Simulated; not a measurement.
**Ionisation potential and electron affinity of Te2Mo (2H monolayer)**

Aim: where the band edges of Te2Mo (2H monolayer) lie below the vacuum, level by level.

Main program and level: unnamed code; density functionals and G0W0, plane waves, PAW, Coulomb interaction cut off across the vacuum.

**1. Set-up**

The cell holds 3 atoms: 1 Mo and 2 Te. Its edges and angles: a = 3.555 Å, b = 3.555 Å, c = 30.400 Å, α = 90.0°, β = 90.0°, γ = 120.0°. Vacuum lies along c.

Coordinates:

```cif
data_structure
_symmetry_space_group_name_H-M 'P 1'
_symmetry_Int_Tables_number 1
_cell_length_a 3.5550
_cell_length_b 3.5550
_cell_length_c 30.4000
_cell_angle_alpha 90.000
_cell_angle_beta 90.000
_cell_angle_gamma 120.000
_cell_volume 332.73
loop_
_atom_site_label
_atom_site_type_symbol
_atom_site_fract_x
_atom_site_fract_y
_atom_site_fract_z
_atom_site_occupancy
Mo1 Mo 0.33333 0.66667 0.50000 1
Te2 Te 0.66667 0.33333 0.55947 1
Te3 Te 0.66667 0.33333 0.44053 1
```

The structure was relaxed with PBE. The runs that relaxed it are not among those shown. Spin-orbit coupling is left out unless a step names it. The default PAW set here is soft_2. Its files were made with PBE. The Coulomb interaction is cut off across the vacuum.

**2. PBE, 6×6×1 mesh**

Levels along a band path, at the cheap level, show where the edges lie and whether the meshes to come will hold them.

This step: DFT, PBE, plane waves, PAW.

Contents of input.yaml:

```yaml
crystal:
  lattice:
    - [3.5550178363, 0.0, 0.0]
    - [-1.7775089182, 3.0787357571, 0.0]
    - [0.0, 0.0, 30.4]
  atoms:
    - { symbol: Mo, position: [0.3333333333, 0.6666666667, 0.5] }
    - { symbol: Te, position: [0.6666666667, 0.3333333333, 0.5594686411] }
    - { symbol: Te, position: [0.6666666667, 0.3333333333, 0.4405313589] }
  periodic: [true, true, false]
kpoints:
  mp_grid: { grid: [6, 6, 1] }
  band_path:
    path:
      - [0, 0, 0]
      - [0.5, 0, 0]
      - [0.3333333333333, 0.3333333333333, 0]
      - [0, 0, 0]
    npoints: 10
hamiltonian:
  xc: pbe
scf:
  occupations: { method: fermi_dirac, width: 0.02 }
  n_extra_bands: 5
output:
  eigenvalues: true
  forces: true
  stress: true
  write_density: true
  write_potential: true
  elf: true
  volumetric_format: npy
```

Started as:

```sh
dft run input.yaml --threads 3 --pin off --max-ram 92160MiB --backend cuda --events-out ev --progress --plain --runs-dir out --devices 1 --max-vram 13GiB
```

Numbers of over 12 decimals in the logs are rounded to 6 here.

The program printed:

```text
scf.n_extra_bands = 5 over 23 filled bands (N_el = 46.0): the run solves 28 bands
GPUs: using 1 of 1 available (devices: 1).
Engine: dft, x86_64-unknown-linux-gnu
Pseudopotentials: kind: paw
Pseudopotential: Mo, paw, valence charge 14, recommended cutoff 420 eV (normal), Mo.paw
Pseudopotential: Te, paw, valence charge 16, recommended cutoff 420 eV (normal), Te.paw
Functional definition: PBE
  parameter kappa = 0.804
  parameter beta = 0.066725
  exchange = pbe_x(kappa = kappa, mu = beta*pi^2/3)
  correlation = pbe_c(beta = beta)
device memory: the entry about to start is reckoned to put 4.2 GiB on a device that reports 49.8 GiB free (of which the cap on the GPU budget leaves the run 13.0 GiB)
GPU FFT provider: cuFFT
GPU libraries: cuBLAS 13.8.2, cuFFT 12.4.0, cuSOLVER 12.3.4
Crystal: 3 atoms, lattice volume = 332.727 Å³
Basis set: ecut = 420 eV, 6407 PW (Γ), exchange–correlation on 48×48×432 points (8 copies of the dense FFT grid, shifted against one another)
Bands: 28, of which v1, the nominal top of the filled ones, is band 23 counted from 1 (22 counted from 0)
Symmetry: 12 space group operations
Space group: P-6m2 (ITA 187), of the structure as read, at distance tolerance 6.9e-5 Å
k-points: 7 of 36 (time reversal used)
Non-local potential: Mo, projectors of the file, l = 0: 3, l = 1: 2, l = 2: 2, l = 3: 1
Non-local potential: Te, projectors of the file, l = 0: 2, l = 1: 2, l = 2: 2, l = 3: 2
PAW form: soft (Blöchl's): semilocal exchange-correlation on the pseudo side does not see the compensation charge
PAW one-centre angular grid: Mo, 590 points (default); XC on 64 Gauss nodes
PAW one-centre angular grid: Te, 590 points (default); XC on 64 Gauss nodes
Initial density: superposition of atomic densities (neutral atoms: chi_scale 0, normalization atom), corrected by the library's trained network
Initial wavefunctions: pseudopotential atomic-orbital guess
GPU buffer pool allocated for 124416 grid points (all kernels)
GPU transforms: local potential and band sums: pruned to the plane-wave sphere, on 24×24×216
Functional: x = pbe(κ = 0.804, μ = 0.219515), c = pbe(β = 0.066725)
SCF iter   1: F=—  HF=-18916.720097 eV  |F-HF|=—  |Δ(HF+E_count)|=         —  Δρ=2.28e-3  dr2=6.03e-3  ethr=1.77e-3  ⟨swp⟩=17.4  Hψ=1533  notcnv=0
preconditioner: auto → Resta (q_TF=auto, 1.962 Å⁻¹)  ε∞=2.5  [insulator: Δε(μ)=1.091 eV  Ē_g=7.161 eV  σ=0.020 eV  W_gap=1.00  n_scr=18 (ndim 8)  ℏωp=8.6 eV  f_vac=0.747  D(μ)=0.00/eV (n_scr^D=0)  ε∞_Penn≈2.5  vacuum switching on, ρ_ref=3.7e-3 e/Å³]
SCF iter   2: F=—  HF=-18916.724869 eV  |F-HF|=—  |Δ(HF+E_count)|=   4.77e-3  Δρ=1.20e-3  dr2=1.63e-3  ethr=1.31e-5  ⟨swp⟩=4.0  Hψ=524  notcnv=0  defer=6
SCF iter   3: F=—  HF=-18916.727728 eV  |F-HF|=—  |Δ(HF+E_count)|=   2.86e-3  Δρ=5.14e-4  dr2=2.53e-3  ethr=3.54e-6  ⟨swp⟩=3.3  Hψ=380  notcnv=0  defer=6
SCF iter   4: F=—  HF=-18916.727554 eV  |F-HF|=—  |Δ(HF+E_count)|=   1.74e-4  Δρ=1.47e-4  dr2=1.67e-4  ethr=3.54e-6  ⟨swp⟩=2.3  Hψ=265  notcnv=0  defer=6
SCF iter   5: F=—  HF=-18916.727632 eV  |F-HF|=—  |Δ(HF+E_count)|=   7.77e-5  Δρ=3.46e-5  dr2=2.98e-6  ethr=3.63e-7  ⟨swp⟩=2.9  Hψ=304  notcnv=0  defer=6
SCF iter   6: F=—  HF=-18916.727758 eV  |F-HF|=—  |Δ(HF+E_count)|=   1.26e-4  Δρ=9.72e-6  dr2=8.17e-7  ethr=6.48e-9  ⟨swp⟩=4.1  Hψ=462  notcnv=0  defer=6
SCF iter   7: F=-18916.727758 eV  HF=-18916.727758 eV  |F-HF|=1.17e-8  |Δ(HF+E_count)|=   4.51e-7  Δρ=1.91e-6  dr2=1.34e-8  ethr=2.17e-10  ⟨swp⟩=23.6  Hψ=2223  notcnv=0
SCF 1 converged in 7 iterations: F = -18916.727758 eV  dr2 = 1.34e-8
[...]
device memory: the entry about to start is reckoned to put 2.9 GiB on a device that reports 49.3 GiB free (of which the cap on the GPU budget leaves the run 13.0 GiB)
NSCF: frozen V_eff on 31 k-points
WARN: The output density's exchange-correlation potential varies sharply where the density is thin. Do not read a vacuum level from v_tot or v_xc, or from such a field of the output density. On a cell that repeats whose density bears no net charge and no dipole along the vacuum's axis use v_es (v_loc + v_h of the components); under efield.dipole_correction with no amplitude use v_es + v_field, which holds any externa [...]
SCF converged after 7 iterations
Free energy (F): -18916.727758 eV
Harris-Foulkes:  -18916.727758 eV  (|F-HF|=1.17e-8)
Internal energy: -18916.727758 eV  (E = F + TS)
E sigma→0 (E₀):  -18916.727758 eV
Fermi energy:    -4.331129 eV
--- Per-component energies (eV) ---
  E_band       = -1360.400054
  E_kinetic    = 802.737823
  E_local      = -104137.953553  (includes V_loc(G=0)·N_el)
  E_nonlocal   = -476.425435
  E_hartree    = 51896.800037
  E_xc         = -431.955090
  E_vxc        = -437.158278  (∫ρ·V_xc dr)
  E_paw        = -12526.921732  (= ΣΔE_a)
  E_vpaw       = -905.183079  (= ΣTr[D̂ρ^β])
  E_aug_tail   = -0.000319  (compensation charges beyond the density's cutoff)
  E_ewald      = 45956.990510
  E_smearing   = -0.000000  (= −TS)
  E_closure    = -0.000000  (closes the sum)
  Σ components = -18916.727758   (vs F -18916.727758, Δ=0.00e0)
--- Forces (eV/Å), atoms counted from 1 ---
  atom   1  Mo     0.00000000    -0.00000000     0.00000000
  atom   2  Te    -0.00000000    -0.00000000     0.00510786
  atom   3  Te    -0.00000000    -0.00000000    -0.00510786
  max |Σ_I F_I| component: 1.16e-17 eV/Å
--- 2D stress c σ (N/m, compression-positive) ---
       -0.006760       0.000000       0.000000
        0.000000      -0.006760       0.000000
        0.000000       0.000000       0.000000
  P = ½ c Tr σ = -0.0068 N/m
--- Band table (eV; the first three rows and the last of 7) ---
  k-point 0: bands = [... 19 lower, -6.5071, -5.7421, -5.7421, -5.3212, -1.8309 (-1.8309°), -1.8309 (-1.8309°), -1.5601, -1.5601, ... 1 higher]
  k-point 1: bands = [... 19 lower, -6.2125, -6.1753, -5.6905, -5.4126, -2.9223, -2.7126, -2.2286, -1.5709, ... 1 higher]
  k-point 2: bands = [... 19 lower, -6.8536, -6.3089, -5.8120, -5.5528, -3.3999, -3.1481, -2.2459, -1.2996, ... 1 higher]
  k-point 6: bands = [... 19 lower, -7.7810, -7.7768, -6.5928, -4.8691, -3.7931, -2.9903, -2.3719, -0.8679, ... 1 higher]
  ° read free of the cell's end (the report's vacuum.weakly_bound_levels)
```

Elapsed: 11 s, on 1 × NVIDIA H100 80GB HBM3 (shared by 6 runs) with 3 threads of AMD EPYC 7R13 (Zen 3), shared host; peak memory 1 GiB; 9.2 s of CPU time.

This step gave:

```yaml
filled_bands: 23
gap: 1.076 eV
valence_top_at: K
conduction_bottom_at: K
least_direct_gap: 1.076 eV
cell_height: 30.40 Å
thickness_between_outer_atoms: 3.616 Å
ionisation_potential_top_face: 4.869 eV
electron_affinity_top_face: 3.793 eV
```

The gap is direct, at (0.333, 0.333, 0.000).

Table of planar mean of the electrostatic potential energy by height above the sheet's middle:

| height above the sheet's middle (Å) | planar mean of the electrostatic potential energy (eV) |
| --- | --- |
| -6 | -6.3e-4 |
| -5 | -0.00970 |
| -4 | -0.149 |
| -3 | -2.39 |
| -2 | -5.32 |
| -1 | -9.43 |
| 0 | -18.8 |
| 1 | -9.43 |
| 2 | -5.32 |
| 3 | -2.39 |
| 4 | -0.149 |
| 5 | -0.00970 |
| 6 | -6.3e-4 |

**3. r2SCAN, 9×9×1 mesh**

r2SCAN sits between gradient functionals and hybrids in what it does to gaps, at little more than semilocal cost.

This step: DFT, r2SCAN, plane waves, PAW.

input.yaml, the sections that differ from step 2:

```yaml
kpoints:
  mp_grid: { grid: [9, 9, 1] }
  band_path:
    path: [[0.0, 0.0, 0.0], [0.5, 0.0, 0.0], [0.3333333333, 0.3333333333, 0.0]]
    npoints: 1
hamiltonian:
  xc: r2scan
scf:
  occupations: { method: fixed }
  n_extra_bands: 5
# crystal, output: as in step 2
```

The program printed:

```text
[...]
GPUs: using 1 of 1 available (devices: 1).
[...]
GPU FFT provider: cuFFT
GPU libraries: cuBLAS 13.8.2, cuFFT 12.4.0, cuSOLVER 12.3.4
Crystal: 3 atoms, lattice volume = 332.727 Å³
Basis set: ecut = 500 eV, 8523 PW (Γ), exchange–correlation on 108×108×900 points (64 copies of the dense FFT grid, shifted against one another)
Bands: 28, of which v1, the nominal top of the filled ones, is band 23 counted from 1 (22 counted from 0)
Symmetry: 12 space group operations
[...]
k-points: 12 of 81 (time reversal used)
[...]
GPU buffer pool allocated for 164025 grid points (all kernels)
GPU transforms: local potential: pruned to the plane-wave sphere, on 25×25×225; band sums: pruned to the plane-wave sphere, on 27×27×225
[...]
--- Forces (eV/Å), atoms counted from 1 ---
  atom   1  Mo    -0.00000000    -0.00000000     0.00000000
  atom   2  Te     0.00000000    -0.00000000    -0.22967784
  atom   3  Te    -0.00000000     0.00000000     0.22967784
  max |Σ_I F_I| component: 2.78e-17 eV/Å
--- 2D stress c σ (N/m, compression-positive) ---
       -0.234630       0.000000       0.000000
        0.000000      -0.234630       0.000000
        0.000000       0.000000       0.000000
  P = ½ c Tr σ = -0.2346 N/m
--- Band table (eV; the first three rows and the last of 12) ---
  k-point 0: bands = [... 19 lower, -6.7740, -5.9823, -5.9823, -5.4847, -1.8636 (-1.8636°), -1.8636 (-1.8636°), -1.5756, -1.5756, ... 1 higher]
  k-point 1: bands = [... 19 lower, -6.6348, -6.2084, -5.8758, -5.5123, -2.4147, -2.3813, -1.9303, -1.7190, ... 1 higher]
  k-point 2: bands = [... 19 lower, -6.6962, -6.2621, -6.1524, -5.7306, -3.2943, -2.7088, -2.6304, -1.4633, ... 1 higher]
  k-point 11: bands = [... 19 lower, -8.1302, -8.1142, -6.9020, -5.0112, -3.8577, -3.0078, -2.3886, -0.7847, ... 1 higher]
  ° read free of the cell's end (the report's vacuum.weakly_bound_levels)
[key lines of the parts left out:]
SCF converged after 8 iterations
Free energy (F): -18958.087127 eV
Fermi energy:    -5.011233 eV
```

Elapsed: 13 s, on 1 × NVIDIA H100 80GB HBM3 (shared by 6 runs) with 3 threads; peak memory 1.4 GiB.

Numbers from this step:

```
gap                             : 1.154 eV
valence top at                  : K
conduction bottom at            : K
least direct gap                : 1.154 eV
cell height                     : 30.4 Å
thickness between outer atoms   : 3.616 Å
ionisation potential (top face) : 5.011 eV
electron affinity (top face)    : 3.858 eV
```

The gap stands +0.08 eV against PBE.

**4. HSE06, 6×6×1 mesh**

HSE06 mixes in a quarter of exact exchange at short range. Exchange couples all pairs of k points, which makes a full band path dear, so levels are read on the mesh and at chosen points.

This step: DFT, HSE06, plane waves, PAW.

Changes to input.yaml since step 3:

```diff
@@ -11,3 +11,3 @@
 kpoints:
-  mp_grid: { grid: [9, 9, 1] }
+  mp_grid: { grid: [6, 6, 1] }
   band_path:
@@ -16,3 +16,3 @@
 hamiltonian:
-  xc: r2scan
+  xc: hse06
 scf:
@@ -20,9 +20,4 @@
   n_extra_bands: 5
+  convergence: { dr2_threshold: 1.0e-10 }
 output:
   eigenvalues: true
-  forces: true
-  stress: true
-  write_density: true
-  write_potential: true
-  elf: true
-  volumetric_format: npy
```

The program printed:

```text
[...]
GPUs: using 1 of 1 available (devices: 1).
[...]
davidson cushion auto → on  (no smearing: the cushion is to keep the highest requested band from converging to the state above it; pin scf.eigensolver.cushion to override)
[...]
GPU FFT provider: cuFFT
GPU libraries: cuBLAS 13.8.2, cuFFT 12.4.0, cuSOLVER 12.3.4
Crystal: 3 atoms, lattice volume = 332.727 Å³
Basis set: ecut = 420 eV, 6407 PW (Γ)
[...]
k-point 0: bands = [... 19 lower, -7.1580, -6.2183, -6.2183, -5.7298, -1.5745, -1.5745, -1.2586, -1.2586, ... 1 higher]
  k-point 1: bands = [... 19 lower, -6.8120, -6.7132, -6.1978, -5.8455, -2.7270, -2.4930, -2.0070, -1.2663, ... 1 higher]
  k-point 2: bands = [... 19 lower, -7.4895, -6.8942, -6.2971, -6.0474, -3.2408, -3.0062, -1.9807, -0.9442, ... 1 higher]
  k-point 6: bands = [... 19 lower, -8.5461, -8.4986, -7.2384, -5.1959, -3.7024, -2.8044, -2.0881, -0.4194, ... 1 higher]
  the weakly bound empty levels are not read free of the cell's end (exact_exchange)
[key lines of the parts left out:]
Free energy (F): -18927.540526 eV
Fermi energy:    -5.195914 eV
```

Elapsed: 26 s, on 1 × NVIDIA H100 80GB HBM3 (shared by 6 runs) with 3 threads; peak memory 1.6 GiB; 26 s of CPU time.

Numbers from this step:

```yaml
gap: 1.494 eV
valence_top_at: K
conduction_bottom_at: K
least_direct_gap: 1.494 eV
ionisation_potential_top_face: 5.196 eV
electron_affinity_top_face: 3.702 eV
```

The gap stands +0.42 eV against PBE.

**5. PBE0, 6×6×1 mesh**

PBE0 differs from HSE06 by long-range exchange, so the pair shows what that tail is worth.

This step: DFT, PBE0, plane waves, PAW.

Changes to input.yaml since step 4:

```diff
@@ -16,3 +16,3 @@
 hamiltonian:
-  xc: hse06
+  xc: pbe0
 scf:
@@ -20,3 +20,2 @@
   n_extra_bands: 5
-  convergence: { dr2_threshold: 1.0e-10 }
 output:
```

The program printed:

```text
[...]
GPUs: using 1 of 1 available (devices: 1).
[...]
GPU FFT provider: cuFFT
GPU libraries: cuBLAS 13.8.2, cuFFT 12.4.0, cuSOLVER 12.3.4
Crystal: 3 atoms, lattice volume = 332.727 Å³
Basis set: ecut = 420 eV, 6407 PW (Γ)
Bands: 28, of which v1, the nominal top of the filled ones, is band 23 counted from 1 (22 counted from 0)
Symmetry: 12 space group operations
[...]
k-points: 7 of 36 (time reversal used)
[...]
k-point 0: bands = [... 19 lower, -7.5456, -6.5652, -6.5652, -6.0966, -1.2182, -1.2182, -0.8816, -0.8816, ... 1 higher]
  k-point 1: bands = [... 19 lower, -7.1925, -7.0706, -6.5426, -6.2052, -2.3768, -2.1564, -1.6453, -0.8989, ... 1 higher]
  k-point 2: bands = [... 19 lower, -7.8617, -7.2606, -6.6652, -6.3983, -2.8852, -2.6679, -1.6275, -0.5705, ... 1 higher]
  k-point 6: bands = [... 19 lower, -8.9334, -8.8827, -7.6117, -5.5285, -3.3822, -2.4601, -1.7084, -0.0338, ... 1 higher]
  the weakly bound empty levels are not read free of the cell's end (exact_exchange)
[key lines of the parts left out:]
Free energy (F): -18925.439936 eV
Fermi energy:    -5.528496 eV
```

Elapsed: 28 s, on 1 × NVIDIA H100 80GB HBM3 (shared by 6 runs) with 3 threads; peak memory 1.5 GiB; 21 s of CPU time.

Numbers from this step:

| Property | Result |
| --- | --- |
| gap | 2.146 eV |
| valence top at | K |
| conduction bottom at | K |
| least direct gap | 2.146 eV |
| ionisation potential (top face) | 5.528 eV |
| electron affinity (top face) | 3.382 eV |

The gap stands +1.07 eV against PBE.

**6. G0W0@PBE, 166 bands, 9×9×1 mesh**

G0W0 replaces the xc potential by the self-energy, built once from these orbitals. Only a window of levels is corrected, while the sums run over the empty bands that the input names.

This step: G0W0 on PBE, plane waves, PAW.

Changes to input.yaml since step 5:

```diff
@@ -11,12 +11,12 @@
 kpoints:
-  mp_grid: { grid: [6, 6, 1] }
-  band_path:
-    path: [[0.0, 0.0, 0.0], [0.5, 0.0, 0.0], [0.3333333333, 0.3333333333, 0.0]]
-    npoints: 1
+  mp_grid: { grid: [9, 9, 1] }
 hamiltonian:
-  xc: pbe0
+  xc: pbe
 scf:
   occupations: { method: fixed }
-  n_extra_bands: 5
-output:
-  eigenvalues: true
+gw:
+  n_empty_bands: 143
+  ecut_chi: 33.0
+  qp_bands: [v2, c2]
+  qp_kpoints: band_edges
+  screening: { model: contour_deformation }
```

The program printed:

```text
GPUs: using 1 of 1 available (devices: 1).
[...]
GPU FFT provider: cuFFT
GPU libraries: cuBLAS 13.8.2, cuFFT 12.4.0, cuSOLVER 12.3.4
Crystal: 3 atoms, lattice volume = 332.727 Å³
Basis set: ecut = 420 eV, 6407 PW (Γ)
Bands: 28, of which v1, the nominal top of the filled ones, is band 23 counted from 1 (22 counted from 0)
Symmetry: 12 space group operations
[...]
k-points: 12 of 81 (time reversal used)
[...]
9    25     -3.2001   -15.5137    -3.8819   -20.4090  0.6798    -2.0660    -2.1867  root ?
[...]
11    22     -6.5923   -18.2883     2.3232   -16.1415  0.6860    -6.4177    -6.4159  root
    11    23     -4.8694   -18.2090     0.5943   -18.1071  0.6976    -4.3830    -4.3769  root
    11    24     -3.7917   -15.3738    -3.2104   -19.5768  0.6940    -2.7244    -2.7990  root
    11    25     -2.9895   -12.8799    -3.4006   -17.1910  0.7142    -2.0208    -2.0789  root
[key lines of the parts left out:]
SCF converged after 7 iterations
Free energy (F): -18916.729437 eV
Fermi energy:    -4.869433 eV
```

It took 30 s on 1 × NVIDIA H100 80GB HBM3 (shared by 6 runs) with 3 threads; peak memory 1.4 GiB; 48 s of CPU time.

Numbers from this step:

```yaml
bands_summed: 166
plane_waves_in_the_screening_matrix: 155
g0w0_gap_on_the_mesh: 1.578 eV
k_of_the_valence_top: 0.3333, 0.3333, 0
k_of_the_conduction_bottom: 0.3333, 0.3333, 0
starting_gap_on_the_mesh: 1.078 eV
least_direct_g0w0_gap_on_the_computed_points: 1.578 eV
```

The gap on the mesh goes from 1.08 eV to 1.58 eV, a correction of +0.50 eV. Between the two edge states, bare exchange in place of the xc potential would open the gap by 4.30 eV, and correlation takes back 3.80 eV.

[end of part 1 of 2]

[Paths, hosts, dates, memory and timing lines, banners, echoed tables and standing remarks are left out of the program output.]

[Logs are printed without paths, hosts, clocks, repeated set-up lines and the standing remarks that a program may print on its own settings, such as how far it seeks lower states.]

[Runs of the session that timed out or met a known fault of the program may be left out.]

[Cells called generated may have been cut or substituted from an entry of the Crystallography Open Database or the Materials Project.]

[Hosts, paths, dates, database ids (printed as entryN), source tags and the programs' standing remarks are cut or masked in the printed files.]
